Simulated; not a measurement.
## The 1T-SiS2 bilayer (AA) between two gates

How do the bands of the 1T-SiS2 bilayer (AA) follow a displacement field between two gates?

Program: an electronic-structure code. Level of theory: plane-wave DFT, PBE-D3(BJ), built-in PAW. Results are calculated unless marked as measured.

Report form: the programs' logs are mostly left out.

## Step 1: Set-up

The cell holds 6 atoms: 4 S and 2 Si. Cell: a = 3.300 Å, b = 3.300 Å, c = 44.178 Å, α = 90.0°, β = 90.0°, γ = 120.0°. Regions: layer 1: 1T-SiS2, 3 atoms (2 S and 1 Si); layer 2: 1T-SiS2, 3 atoms (2 S and 1 Si). Vacuum lies along c.

## Step 2: Relaxation

The starting cell is a guess, so the in-plane lattice and the atoms are relaxed first, with the slab cut off from its images along the normal.

input.yaml

```yaml
crystal:
  lattice:
    - [3.3, 0.0, 0.0]
    - [-1.65, 2.8578838325, 0.0]
    - [0.0, 0.0, 44.1777087641]
  atoms:
    - { symbol: S, position: [0.6666666667, 0.3333333333, 0.4255539847] }
    - { symbol: Si, position: [0.0, 0.0, 0.4458001047] }
    - { symbol: S, position: [0.3333333333, 0.6666666667, 0.4660462246] }
    - { symbol: S, position: [0.6666666667, 0.3333333333, 0.5339537754] }
    - { symbol: Si, position: [0.0, 0.0, 0.5541998953] }
    - { symbol: S, position: [0.3333333333, 0.6666666667, 0.5744460153] }
  periodic: [true, true, false]
kpoints:
  mp_grid: { grid: [12, 12, 1] }
hamiltonian:
  xc: pbe
  dispersion: d3bj
scf:
  occupations: { method: fermi_dirac, width: 0.05 }
  convergence: { dr2_threshold: 1.0e-09 }
relax:
  f_tol: 0.004
  max_steps: 90
  cell: {}
output:
  write_potential: true
  write_density: true
  volumetric_format: npy
```

Started as:

```bash
$ dft run input.yaml --threads 2 --pin off --max-ram 3072MiB --backend cpu --events-out ev --progress --plain --runs-dir out
```

Wall time 2 min (2 threads of Arm Neoverse N1, shared host); peak memory 0.65 GiB.

The steps of the relaxation:

```csv
step,energy less that of the first step (eV),largest force component (eV/Å),volume (Å³)
1,0.0000,6.3270,416.64
2,-3.8879,3.5137,425.43
3,-5.2842,1.0156,419.28
4,-5.5426,0.2430,414.95
5,-5.6456,0.0768,411.26
6,-5.6620,0.0685,407.87
7,-5.6632,0.0125,408.91
8,-5.6633,0.0048,409.24
9,-5.6633,0.0021,409.13
10*,-5.6631,0.0021,409.13
```

Relaxation steps marked * repeat the geometry before them on a plane-wave basis chosen anew for their cell, so energy and pressure can jump there.

Forces are held to the 12 operations that the run works with; a distortion that breaks them can't arise in this run.

```csv
cell as run,before,after,change
a (Å),3.300,3.270,-0.9 %
b (Å),3.300,3.270,-0.9 %
```

The atoms that moved most (Å, along periodic axes as changes of fractional coordinates times the final cell, across vacuum about the mean position):

```csv
atom,dx,dy,dz,length
S1,0.000,0.000,-0.920,0.920
S6,0.000,0.000,0.920,0.920
Si2,0.000,0.000,-0.489,0.489
Si5,0.000,0.000,0.489,0.489
S4,0.000,0.000,0.060,0.060
S3,0.000,0.000,-0.060,0.060
```

Final coordinates:

```xyz
6
Lattice="3.2701 0.0000 0.0000 -1.6351 2.8320 0.0000 0.0000 0.0000 44.1777" Properties=species:S:1:pos:R:3
S     1.6351    0.9440   17.8801
Si    0.0000    0.0000   19.2055
S     0.0000    1.8880   20.5288
S     1.6351    0.9440   23.6489
Si    0.0000    0.0000   24.9722
S     0.0000    1.8880   26.2976
```

The lattice constant a goes from 3.300 to 3.270 Å.

## Step 3: Gated layer, displacement field 0

The slab is cut off from its images along the normal. Two sheets of opposite charge stand for the gates, so the stack stays neutral in a displacement field; barriers ahead of the sheets keep electrons from leaking to them. The uncharged case sets the zero.

The cell differs from the one that the last finished run ended in (c 44.178 → 45.017 Å).

input.yaml

```yaml
crystal:
  lattice:
    - [3.2701054127, 0.0, 0.0]
    - [-1.6350527064, 2.8319943605, 0.0]
    - [0.0, 0.0, 45.0174330601]
  atoms:
    - { symbol: S, position: [0.6666666667, 0.3333333333, 0.4065091845] }
    - { symbol: Si, position: [0.0, 0.0, 0.4359510184] }
    - { symbol: S, position: [0.3333333333, 0.6666666667, 0.4653449365] }
    - { symbol: S, position: [0.6666666667, 0.3333333333, 0.5346550635] }
    - { symbol: Si, position: [0.0, 0.0, 0.5640489816] }
    - { symbol: S, position: [0.3333333333, 0.6666666667, 0.5934908155] }
  periodic: [true, true, false]
  symmetry: { detect: true }
kpoints:
  mp_grid: { grid: [24, 24, 1] }
  band_path:
    path: [[0, 0, 0], [0.5, 0, 0], [0.33333333, 0.33333333, 0], [0, 0, 0]]
    npoints: 16
hamiltonian:
  xc: pbe
  dispersion: d3bj
scf:
  occupations: { method: fermi_dirac, width: 0.05 }
  convergence: { dr2_threshold: 1.0e-10 }
output:
  forces: true
  eigenvalues: true
  dos: { projected: true, e_range: [-3, 3], de: 0.01 }
  write_potential: true
  write_density: true
  volumetric_format: npy
  elf: true
external_charges:
  - { charge: 0, barrier: 10, axis: 3, height: 31.217, sigma: 0.25 }
  - { charge: 0, barrier: 10, axis: 3, height: 13.8, sigma: 0.25 }
```

The job ended after 100 s (2 threads; peak memory 0.85 GiB; 3.3 min of CPU time).

This step gave:

```yaml
gap_along_the_path: 1.364 eV
smallest_direct_gap_along_the_path: 1.975 eV
gap_the_smaller_of_path_and_mesh: 1.364 eV
potential_beyond_the_upper_barrier_and_gate_less_the_barrier_from_the_fermi_level: 5.672 eV
```

Running mean over a fixed 2.7 Å (it still follows the layers) of the planar mean; beyond a gate it holds the 10 eV model barrier. Table of electron's electrostatic potential energy less the Fermi level by z:

```csv
z (Å),electron's electrostatic potential energy less the Fermi level (eV)
4,15.7
5,15.7
6,15.7
7,15.7
8,15.7
9,15.7
10,15.7
11,15.7
12,15.7
13,13.7
14,9.92
15,6.35
16,5.38
17,2.07
18,-3.05
19,-8.20
20,-8.63
21,-4.64
22,0.182
23,0.236
24,-4.53
25,-8.60
26,-8.24
27,-3.15
28,1.98
29,5.37
30,6.30
31,9.86
32,13.6
33,15.7
34,15.7
35,15.7
36,15.7
37,15.7
38,15.7
39,15.7
40,15.7
41,15.7
```

The density of states has structure finer than the step of the table below, so its rows give means over 0.2 eV, whole bins alone (the curve runs from -3 to 2.65 eV). Peaks (eV: height): -2.43: 4.67, -2.16: 6.99, -1.92: 12.1, -1.76: 6.13, -1.42: 13.2, -1.28: 12.8, -1.04: 10.4.

Table of density of states by energy, zero at the Fermi level of the run, which the smearing sets inside the gap; means over each step:

```csv
energy (eV),density of states (states/eV a cell)
-2.8,1.94
-2.6,2.50
-2.4,3.50
-2.2,4.19
-2.0,6.42
-1.8,5.28
-1.6,4.85
-1.4,9.84
-1.2,4.97
-1.0,4.17
-0.8,1.93
-0.6,1.2e-4
-0.4,0
-0.2,0
0.0,0
0.2,0
0.4,0
0.6,0.0396
0.8,0.784
1.0,0.867
1.2,0.954
1.4,1.01
1.6,1.11
1.8,1.25
2.0,1.48
2.2,2.53
2.4,1.92
```

Projected DOS per atom over height of the atomic layer and energy from the Fermi level. Layers: S Si S S Si S from below.

Ten even steps from '_' (0.00 states/eV) to '@' (2.11 states/eV), each cell a mean:
```
..::....::..
..::....::..
__..____..__
__..____..__
__..____..__
____________
____________
____________
____________
____________
____________
____________
____________
::__::::__::
==__====__==
@@__@@@@__@@
++__****__++
##__****__##
++__====__++
--__----__--
::__::::__::
..__....__..
```
Columns: height of the atomic layer (Å) from 18.3 to 26.7 (not evenly spaced); rows upwards: energy from the Fermi level (eV) from -2.98 to 2.62.

The electronic bands at the labelled points (eV, zero at the Fermi level of the run, which the smearing sets inside the gap):

```csv
point,band 13,band 14,band 15,band 16,band 17,band 18,band 19,band 20
Γ,-1.09,-1.09,-1.08,-1.08,3.24,3.52,3.90,3.93
halfway,-1.98,-1.29,-0.96,-0.88,2.05,2.22,4.75,5.03
M,-1.95,-1.83,-1.42,-1.32,0.66,0.69,4.22,4.32
halfway,-2.24,-1.95,-1.78,-1.53,1.97,2.07,4.97,5.31
K,-2.09,-2.09,-1.65,-1.65,2.09,2.67,5.38,5.38
halfway,-2.23,-2.13,-1.49,-1.04,2.97,3.00,4.89,4.92
Γ,-1.09,-1.09,-1.08,-1.08,3.24,3.52,3.90,3.93
```

ELF in the ca plane at fractional y = 0.000, with atoms of Si within 0.2 Å of it. It is the smooth field of the valence electrons, not physical close to the nuclei.

Ten even steps from '0' (0.00) to '9' (0.78), each cell a mean:
```
00000000000000000001255324531000000125522453
00000000000000000134678657865310013467855786
00000000000000013578998547898851037899855789
00000000000000025899996325899971059999632589
00000000000000014799997436899961048999743689
00000000000000001357788657887630025788865888
00000000000000000012467436753100001246743675
00000000000000000000243332431000000024333243
```
Columns run along c (16.0 Å, from fractional 0.24 to 0.60 of the cell), rows up along a (3.3 Å). Atoms in or near the plane, at fractional coordinates: Si at (0.44, 0.00), Si at (0.56, 0.00).

Valence density in the ca plane at fractional y = 0.000, with atoms of Si within 0.2 Å of it. It is the smooth field of the valence electrons, not physical close to the nuclei.

Ten even steps from '0' (0.00 e/Å³) to '9' (0.52 e/Å³), each cell a mean:
```
00000000000000000001356335642100000135633563
00000000000000000013467667753210001346766775
00000000000000000135787556786410013578755678
00000000000000000147996445898521014799644589
00000000000000000136986445898521014798644689
00000000000000000124677667765310012467766776
00000000000000000012357556642100001236755664
00000000000000000001255214531000000135521453
```
Columns run along c (16.0 Å, from fractional 0.24 to 0.60 of the cell), rows up along a (3.3 Å). Atoms in or near the plane, at fractional coordinates: Si at (0.44, 0.00), Si at (0.56, 0.00).

Electrostatic potential energy in the ca plane at fractional y = 0.000, with atoms of Si within 0.2 Å of it. With pseudopotentials it is smooth inside the atoms' cores, unlike the true potential.

Ten even steps from '0' (-57 eV) to '9' (10 eV), each cell a mean:
```
99999999888888888888762001578888888876200157
99999999888888888888775335677888888877533567
99999999888888888887777777777788887777777777
99999999888888888877677777766788887767777776
99999999888888888877677777767788887767777776
99999999888888888887776656777888888777665677
99999999888888888888774113678888888876411367
99999999888888888888762000478888888876100057
```
Columns run along c (16.0 Å, from fractional 0.24 to 0.60 of the cell; values clipped at the 3rd and 97th percentile), rows up along a (3.3 Å). Atoms in or near the plane, at fractional coordinates: Si at (0.44, 0.00), Si at (0.56, 0.00).

The gap, the smaller of path and mesh, is 1.364 eV.

## Step 4: Gated layer, displacement field 0.543 V/nm

Edit input.yaml of step 3 so:

```diff
@@ -28,3 +28,2 @@
   eigenvalues: true
-  dos: { projected: true, e_range: [-3, 3], de: 0.01 }
   write_potential: true
@@ -32,5 +31,6 @@
   volumetric_format: npy
-  elf: true
 external_charges:
   - { charge: 0, barrier: 10, axis: 3, height: 31.217, sigma: 0.25 }
+  - { charge: -0.002778, axis: 3, height: 32.717, sigma: 0.5 }
   - { charge: 0, barrier: 10, axis: 3, height: 13.8, sigma: 0.25 }
+  - { charge: 0.002778, axis: 3, height: 12.3, sigma: 0.5 }
```

The job ended after 1.7 min (2 threads; peak memory 0.84 GiB).

This step gave:

- gap along the path: 1.331 eV
- smallest direct gap along the path: 1.949 eV
- gap, the smaller of path and mesh: 1.331 eV
- potential beyond the upper barrier and gate, less the barrier, from the Fermi level: 5.976 eV

The electronic bands at the labelled points (eV, zero at the Fermi level of the run, which the smearing sets inside the gap):

```csv
point,band 13,band 14,band 15,band 16,band 17,band 18,band 19,band 20
Γ,-1.12,-1.12,-1.06,-1.06,3.23,3.53,3.88,3.94
halfway,-1.98,-1.29,-0.97,-0.87,2.05,2.23,4.75,5.03
M,-1.95,-1.82,-1.42,-1.31,0.64,0.71,4.22,4.32
halfway,-2.24,-1.95,-1.78,-1.53,1.96,2.08,4.97,5.31
K,-2.10,-2.10,-1.66,-1.64,2.09,2.67,5.37,5.38
halfway,-2.23,-2.12,-1.49,-1.04,2.95,3.02,4.87,4.94
Γ,-1.12,-1.12,-1.06,-1.06,3.23,3.53,3.88,3.94
```

The gap, the smaller of path and mesh, is 1.331 eV.

## Step 5: Gated layer, displacement field 1.09 V/nm

Edit input.yaml of step 4 so:

```diff
@@ -33,4 +33,4 @@
   - { charge: 0, barrier: 10, axis: 3, height: 31.217, sigma: 0.25 }
-  - { charge: -0.002778, axis: 3, height: 32.717, sigma: 0.5 }
+  - { charge: -0.005557, axis: 3, height: 32.717, sigma: 0.5 }
   - { charge: 0, barrier: 10, axis: 3, height: 13.8, sigma: 0.25 }
-  - { charge: 0.002778, axis: 3, height: 12.3, sigma: 0.5 }
+  - { charge: 0.005557, axis: 3, height: 12.3, sigma: 0.5 }
```

It took 1.7 min on 2 threads; peak memory 0.84 GiB.

The gap, the smaller of path and mesh, is 1.275 eV.

## Step 6: Gated layer, displacement field 2.17 V/nm

Edit input.yaml of step 5 so:

```diff
@@ -28,2 +28,3 @@
   eigenvalues: true
+  dos: { projected: true, e_range: [-3, 3], de: 0.01 }
   write_potential: true
@@ -31,6 +32,7 @@
   volumetric_format: npy
+  elf: true
 external_charges:
   - { charge: 0, barrier: 10, axis: 3, height: 31.217, sigma: 0.25 }
-  - { charge: -0.005557, axis: 3, height: 32.717, sigma: 0.5 }
+  - { charge: -0.011113, axis: 3, height: 32.717, sigma: 0.5 }
   - { charge: 0, barrier: 10, axis: 3, height: 13.8, sigma: 0.25 }
-  - { charge: 0.005557, axis: 3, height: 12.3, sigma: 0.5 }
+  - { charge: 0.011113, axis: 3, height: 12.3, sigma: 0.5 }
```

Elapsed: 1.8 min, on 2 threads; peak memory 0.84 GiB; 3.7 min of CPU time.

The density of states has structure finer than the step of the table below, so its rows give means over 0.2 eV, whole bins alone (the curve runs from -3 to 2.55 eV). Peaks (eV: height): -1.96: 13.5, -1.87: 7.19, -1.45: 12.4, -1.26: 12.7, -1.02: 6.41, 2.11: 3.49.

Density of states against energy, zero at the Fermi level of the run, which the smearing sets inside the gap; means over each step:

energy (eV), density of states (states/eV a cell) and a bar:
```
     -2.8        2.1 ########
     -2.6        2.6 #########
     -2.4        3.4 ############
     -2.2        3.9 ##############
     -2.0        7.1 #########################
     -1.8        4.4 ################
     -1.6        5.5 ####################
     -1.4        8.4 ##############################
     -1.2        5.9 #####################
     -1.0        4.2 ###############
     -0.8        1.6 ######
     -0.6        0.4 #
     -0.4        0.0 
     -0.2        0.0 
      0.0        0.0 
      0.2        0.0 
      0.4        0.0 
      0.6        0.2 #
      0.8        0.6 ##
      1.0        0.9 ###
      1.2        0.9 ###
      1.4        1.0 ####
      1.6        1.1 ####
      1.8        1.2 ####
      2.0        1.7 ######
      2.2        2.4 ########
      2.4        1.8 #######
```

The gap, the smaller of path and mesh, is 1.156 eV.

## Step 7: Gated layer, displacement field 4.34 V/nm

Edit input.yaml of step 6 so:

```diff
@@ -35,4 +35,4 @@
   - { charge: 0, barrier: 10, axis: 3, height: 31.217, sigma: 0.25 }
-  - { charge: -0.011113, axis: 3, height: 32.717, sigma: 0.5 }
+  - { charge: -0.022226, axis: 3, height: 32.717, sigma: 0.5 }
   - { charge: 0, barrier: 10, axis: 3, height: 13.8, sigma: 0.25 }
-  - { charge: 0.011113, axis: 3, height: 12.3, sigma: 0.5 }
+  - { charge: 0.022226, axis: 3, height: 12.3, sigma: 0.5 }
```

Run time: 2 min. Hardware: 2 threads; peak memory 0.84 GiB; 3.9 min of CPU time.

The gap, the smaller of path and mesh, is 0.915 eV.

## Step 8: The series together

This step: plane-wave DFT, PBE-D3(BJ), built-in PAW; response to a displacement field between two gates.

The potential behind each gate is read from every run and counted from the uncharged case.

This step gave:

```yaml
electrostatic_distance_between_the_gates: 11.18 Å
geometric_distance_between_the_gates: 20.42 Å
```

Electron's potential behind the upper gate less behind the lower, less the value without field. Step of the electron's potential energy between the gates against displacement field D/eps0:

```csv
displacement field D/eps0 (V/nm),step of the electron's potential energy between the gates (eV)
0.00,0
0.54,0.607
1.09,1.21
2.17,2.43
4.34,4.85
```

The smaller of the gaps on the path and on the k-mesh, counted as 0 under 0.03 eV. The gap by displacement field D/eps0:

```csv
displacement field D/eps0 (V/nm),gap (eV)
0.00,1.36
0.54,1.33
1.09,1.28
2.17,1.16
4.34,0.915
```

By hand: 4.34 V/nm over the 20.42 Å between the sheets would give 8.87 V in vacuum; the run has 4.85 V, as over 11.18 Å.

## Step 9: Varying the input

This step: plane-wave DFT, PBE-D3(BJ), built-in PAW.

A run with a changed input: it repeats the earlier run at 0.543 V/nm with scf.mixing.algorithm to broyden, scf.mixing.beta to 0.05, scf.mixing.ndim to 2, scf.occupations.method from fermi_dirac to tetrahedron and scf.occupations.width from 0.05 removed.

input.yaml, the sections that differ from step 7:

```yaml
scf:
  occupations: { method: tetrahedron }
  convergence: { dr2_threshold: 1.0e-10 }
  mixing: { algorithm: broyden, beta: 0.05, ndim: 2 }
output:
  forces: true
  eigenvalues: true
  write_potential: true
  write_density: true
  volumetric_format: npy
external_charges:
  - { charge: 0, barrier: 10, axis: 3, height: 31.217, sigma: 0.25 }
  - { charge: -0.002778, axis: 3, height: 32.717, sigma: 0.5 }
  - { charge: 0, barrier: 10, axis: 3, height: 13.8, sigma: 0.25 }
  - { charge: 0.002778, axis: 3, height: 12.3, sigma: 0.5 }
# crystal, kpoints, hamiltonian: as in step 7
```

Run time: 3 min. Hardware: 2 threads; peak memory 0.82 GiB; 6 min of CPU time.

Numbers from this step:

* gap on the k-mesh: 1.331 eV
* gap along the path: 1.331 eV
* smallest direct gap along the path: 1.949 eV
* gap, the smaller of path and mesh: 1.331 eV
* potential beyond the upper barrier and gate, less the barrier, from the Fermi level: 6.664 eV

Electronic bands along the path, in eV, zero at the Fermi level:

```csv
point,band 13,band 14,band 15,band 16,band 17,band 18,band 19,band 20
Γ,-0.43,-0.43,-0.37,-0.37,3.92,4.22,4.57,4.63
halfway,-1.29,-0.60,-0.28,-0.18,2.73,2.92,5.43,5.72
M,-1.27,-1.14,-0.74,-0.62,1.33,1.40,4.90,5.01
halfway,-1.56,-1.26,-1.09,-0.84,2.65,2.77,5.66,6.00
K,-1.41,-1.41,-0.97,-0.95,2.78,3.36,6.06,6.07
halfway,-1.55,-1.44,-0.80,-0.35,3.64,3.71,5.56,5.63
Γ,-0.43,-0.43,-0.37,-0.37,3.92,4.22,4.57,4.63
```

```csv
quantity,this run,earlier run,difference
gap along the path (eV),1.331,1.331,2.2e-16
smallest direct gap along the path (eV),1.949,1.949,1.0e-6
"potential beyond the upper barrier and gate, less the barrier, from the Fermi level (eV)",6.664,5.976,0.69
```

What moves beyond 0.01 in its unit (for the dipole 0.5 % and 5e-5 e·Å): potential beyond the upper barrier and gate, less the barrier, from the Fermi level (+0.689 eV).

## Step 10: Summary of results

| Item | Value |
| --- | --- |
| gap with uncharged gates | 1.36 eV |
| electrostatic distance between the gates | 11.2 Å |
| geometric distance between the gates | 20.4 Å |
| gap at 4.34 V/nm | 0.915 eV |

In words: The gap goes from 1.36 to 0.92 eV at 4.3 V/nm. The layers screen the field: the voltage is that of a vacuum gap 9.2 Å narrower than the real distance. The gates are charged sheets behind model barriers, not atoms. Gaps are the smaller of those on the path and on the mesh; band edges between these points would make them smaller still.

[Logs are printed without paths, hosts, clocks, repeated set-up lines and the standing remarks that a program may print on its own settings, such as how far it seeks lower states.]

[Hosts, paths, dates, database ids (printed as entryN), source tags and the programs' standing remarks are cut or masked in the printed files.]

[Maps of the electrostatic potential energy from the program leave out the sawtooth potential of an applied field or a dipole correction, so their vacuum need not be flat; planar profiles and work functions include it.]
